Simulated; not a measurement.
# A defect in a wire: Fe wire along [100], 3 atoms a period, O in place of one Fe, part 2 of 4

Aim: how much does this defect scatter, and at which energies?

DFT PBE, plane waves, PAW; relaxation of a wire's period (the session's first sound run).

So far. Step 2 (Relaxation of atoms and period): The cell's length comes to 2.556 Å with an absolute moment of 9.66 μB a cell.

## Step 3: The wire at its relaxed period

This step: DFT PBE, plane waves, PAW; channels and complex bands of a perfect wire.

At the relaxed period the Bloch states of the perfect wire are found at each energy: those that move forward count the open channels, and those that decay describe how a disturbance dies away inside the wire itself. An energy step of 0.05 eV is too coarse for the program's thermal average, and saves time.

Input file input.yaml:

```yaml
crystal:
  lattice:
    - [9.63, 0.0, 0.0]
    - [0.0, 8.215, 0.0]
    - [0.0, 0.0, 2.5563899871]
  atoms:
    - { symbol: Fe, position: [0.5, 0.394074805, 0.0], spin: 2.82 }
    - { symbol: Fe, position: [0.38199038, 0.596024071, 0.5], spin: 2.81 }
    - { symbol: Fe, position: [0.61800962, 0.596024071, 0.5], spin: 2.81 }
magnetization:
  spin_polarized: true
kpoints:
  mp_grid: { grid: [1, 1, 32] }
scf:
  occupations: { method: fermi_dirac, width: 0.05 }
hamiltonian:
  xc: pbe
output:
  transmission:
    e_range: [-1.5, 1.5]
    de: 0.05
    kmesh: [1, 1]
    reduced_basis: true
    leads: [[0, 0]]
basis:
  ecutwfc: "340 eV"
```

Started as:

```sh
$ dft run input.yaml --threads 8 --pin off --max-ram 16384MiB --backend cpu --events-out ev --progress --plain --runs-dir out
```

Numbers of over 12 decimals in the logs are rounded to 6 here.

What it wrote:

```text
Warning: basis.ecutwfc = 340 eV is below the records' recommended 420 eV, and the density's cutoff is lower with it unless basis.ecutrho_ratio is high enough to keep the records' density cutoff: compare with a run at a higher cutoff
[...]
Crystal: 3 atoms, lattice volume = 202.237 Å³
Basis set: ecut = 340 eV, 2859 PW (Γ)
Bands: 34, of which v1, the nominal top of the filled ones, is band 24 counted from 1 (23 counted from 0)
Symmetry: 4 space group operations
[...]
k-points: 17 of 32
[...]
Starting moments: Σ|m| = 8.44 μB on 3 of 3 sites
[...]
SCF iter   1: F=—  HF=-13434.654841 eV  |F-HF|=—  |Δ(HF+E_count)|=         —  Δρ=2.82e-2 (↑2.82e-2 ↓2.59e-2)  dr2=8.79e0  dr2_m=8.66e-1  M=9.017 μB ∫|m|=9.089 μB  β_m=0.30  ethr=3.10e-3  ⟨swp⟩=8.9  Hψ=5723  notcnv=0
[...]
SCF iter  11: F=-13435.725020 eV  HF=-13435.725020 eV  |F-HF|=6.55e-10  |Δ(HF+E_count)|=   4.20e-8  Δρ=2.49e-6 (↑8.69e-7 ↓2.49e-6)  dr2=1.31e-8  dr2_m=3.27e-9  M=9.375 μB ∫|m|=9.644 μB  ethr=1.86e-10  ⟨swp⟩=7.5  Hψ=4292  notcnv=0
SCF 1 converged in 11 iterations: F = -13435.725020 eV  dr2 = 1.31e-8
[...]
transmission: 6 of 36 steps passed
transmission: 9 of 36 steps passed
[...]
transmission: 36 of 36 steps passed
SCF converged after 11 iterations
Magnetization: 9.3752 μB (28.6876 up, 19.3124 down)
Absolute magnetization: 9.6451 μB (∫|ρ↑−ρ↓|, with the PAW one-centre terms)
[...]
Per-site moments (μB) at R_I (Å): [(2.816587, 0.982892), (2.812147, 0.937557), (2.812147, 0.937557)]
Free energy (F): -13435.725020 eV
[...]
Internal energy: -13435.693980 eV  (E = F + TS)
E sigma→0 (E₀):  -13435.709500 eV
Entropy (-TS):   -0.031041 eV (-10.347 meV/atom)
Fermi energy:    0.078424 eV
[...]
--- Band table (eV; the first three rows and the last of 34) ---
  k-point 0 ↑: bands = [... 20 lower, -2.0597, -2.0441, -2.0178, -1.7849, -1.5751, -1.2378, -1.0447, -0.9942, ... 6 higher]
  k-point 1 ↑: bands = [... 20 lower, -2.0871, -2.0595, -2.0143, -1.8058, -1.5419, -1.2765, -0.9984, -0.9548, ... 6 higher]
  k-point 2 ↑: bands = [... 20 lower, -2.1846, -2.0753, -2.0089, -1.8436, -1.4765, -1.3415, -0.9165, -0.9092, ... 6 higher]
  k-point 16 ↓: bands = [... 20 lower, 0.8286, 0.9016, 1.2171, 1.2549, 1.5109, 1.7357, 2.0783, 3.0044, ... 6 higher]
--- Transmission ---
  basis      : 565 plane waves across, 3 finite elements along
  points     : 1, standing for a mesh of 1 x 1
  energies   : 61 from -1.500000 to 1.500000 eV about the Fermi level, 0.050000 eV apart; the leads are filled to 0.000000 eV, and channels, transmission and decay are at 0.000000 eV
  crystal 0  : Fe3, at the sites [0, 0], period 2.5564 Å: whole cells are its period
    offset         : up to 0.0000 Å between an atom of the period and one for which it stands
    channels       : 3.000000e0 up, 3.000000e0 down
    conductance    : none, the energies end too early or step too widely for 300 K: set another output.transmission.e_range or a lower de, or, where they end at an eighth of basis.ecutwfc, a higher one
```

Run time: 35 s. Hardware: 8 threads of Arm Neoverse V2, shared host; peak memory 1.2 GiB; 3.2 min of CPU time.

Numbers from this step:

```
energy at zero smearing                                   : -13435.7095 eV
total moment                                              : 9.375 μB
absolute moment                                           : 9.645 μB
channels at the energy nearest the Fermi level, spin up   : 3
channels at the energy nearest the Fermi level, spin down : 3
band gap                                                  : 0 eV
```

The open channels of the lead by energy, zero at the Fermi level:

| energy (eV) | spin up | spin down |
| --- | --- | --- |
| -1.50 | 2 | 2 |
| -1.35 | 6 | 1 |
| -1.20 | 4 | 1 |
| -1.05 | 6 | 1 |
| -0.95 | 2 | 2 |
| -0.80 | 4 | 2 |
| -0.65 | 3 | 3 |
| -0.50 | 3 | 3 |
| -0.35 | 3 | 3 |
| -0.20 | 3 | 5 |
| -0.05 | 3 | 3 |
| 0.00 | 3 | 3 |
| 0.05 | 3 | 5 |
| 0.20 | 3 | 3 |
| 0.35 | 3 | 2 |
| 0.50 | 3 | 4 |
| 0.65 | 3 | 3 |
| 0.80 | 3 | 3 |
| 0.95 | 3 | 2 |
| 1.05 | 4 | 3 |
| 1.20 | 3 | 6 |
| 1.35 | 3 | 3 |
| 1.50 | 3 | 4 |

Spin up; the slowest values at each energy, most degenerate partners merged, listed up to 1.5 1/Å. Im kz of the slowest decaying states against energy, zero at the Fermi level:

| energy (eV) | decay 1 (Å⁻¹) | decay 2 (Å⁻¹) | decay 3 (Å⁻¹) | decay 4 (Å⁻¹) |
| --- | --- | --- | --- | --- |
| -1.50 | 0.044 | 0.184 | 0.184 | 0.192 |
| -1.40 | 0.177 | 0.281 | 0.475 | 0.588 |
| -1.25 | 0.0610 | 0.0734 | 0.144 | 0.370 |
| -1.15 | 0.0481 | 0.100 | 0.366 | 0.415 |
| -1.00 | 0.472 | 0.493 | 0.547 | 0.757 |
| -0.90 | 0.504 | 0.544 | 0.589 | 0.758 |
| -0.80 | 0.102 | 0.135 | 0.532 | 0.542 |
| -0.65 | 0.173 | 0.197 | 0.223 | 0.539 |
| -0.55 | 0.199 | 0.258 | 0.268 | 0.536 |
| -0.40 | 0.225 | 0.294 | 0.341 | 0.531 |
| -0.30 | 0.236 | 0.312 | 0.380 | 0.527 |
| -0.20 | 0.243 | 0.325 | 0.414 | 0.522 |
| -0.05 | 0.247 | 0.340 | 0.459 | 0.513 |
| 0.00 | 0.247 | 0.344 | 0.472 | 0.510 |
| 0.05 | 0.246 | 0.347 | 0.486 | 0.506 |
| 0.20 | 0.240 | 0.353 | 0.494 | 0.523 |
| 0.30 | 0.232 | 0.354 | 0.484 | 0.546 |
| 0.40 | 0.221 | 0.354 | 0.474 | 0.568 |
| 0.55 | 0.197 | 0.351 | 0.455 | 0.598 |
| 0.65 | 0.176 | 0.347 | 0.442 | 0.617 |
| 0.80 | 0.130 | 0.337 | 0.418 | 0.645 |
| 0.90 | 0.0797 | 0.329 | 0.401 | 0.662 |
| 1.00 | 0.319 | 0.382 | 0.678 | 0.788 |
| 1.15 | 0.301 | 0.350 | 0.702 | 0.791 |
| 1.25 | 0.0287 | 0.286 | 0.325 | 0.717 |
| 1.40 | 0.0411 | 0.260 | 0.283 | 0.738 |
| 1.50 | 0.0437 | 0.239 | 0.248 | 0.743 |

Spin down; the slowest values at each energy, most degenerate partners merged, listed up to 1.5 1/Å. Table of Im kz of the slowest decaying states by energy, zero at the Fermi level:

| energy (eV) | decay 1 (Å⁻¹) | decay 2 (Å⁻¹) | decay 3 (Å⁻¹) | decay 4 (Å⁻¹) |
| --- | --- | --- | --- | --- |
| -1.400 | 0.116 | 0.169 | 0.198 | 0.380 |
| -1.200 | 0.117 | 0.186 | 0.252 | 0.343 |
| -1.000 | 0.142 | 0.253 | 0.293 | 0.490 |
| -0.800 | 0.0960 | 0.275 | 0.307 | 0.412 |
| -0.600 | 0.105 | 0.304 | 0.384 | 0.448 |
| -0.400 | 0.0608 | 0.284 | 0.388 | 0.620 |
| -0.200 | 0.238 | 0.375 | 0.469 | 0.550 |
| 0.000 | 0.0559 | 0.110 | 0.340 | 0.361 |
| 0.200 | 0.0570 | 0.163 | 0.221 | 0.276 |
| 0.400 | 0.0203 | 0.101 | 0.128 | 0.142 |
| 0.600 | 0.160 | 0.174 | 0.175 | 0.178 |
| 0.800 | 0.0544 | 0.183 | 0.205 | 0.211 |
| 1.000 | 0.0347 | 0.0810 | 0.133 | 0.269 |
| 1.200 | 0.0768 | 0.142 | 0.324 | 0.332 |
| 1.400 | 0.0505 | 0.120 | 0.203 | 0.231 |

At the computed energy nearest the Fermi level there are 3 spin-up and 3 spin-down channels.

[end of part 2 of 4]

[Logs are printed without paths, hosts, clocks, repeated set-up lines and the standing remarks that a program may print on its own settings, such as how far it seeks lower states.]

[Hosts, paths, dates, database ids (printed as entryN), source tags and the programs' standing remarks are cut or masked in the printed files.]
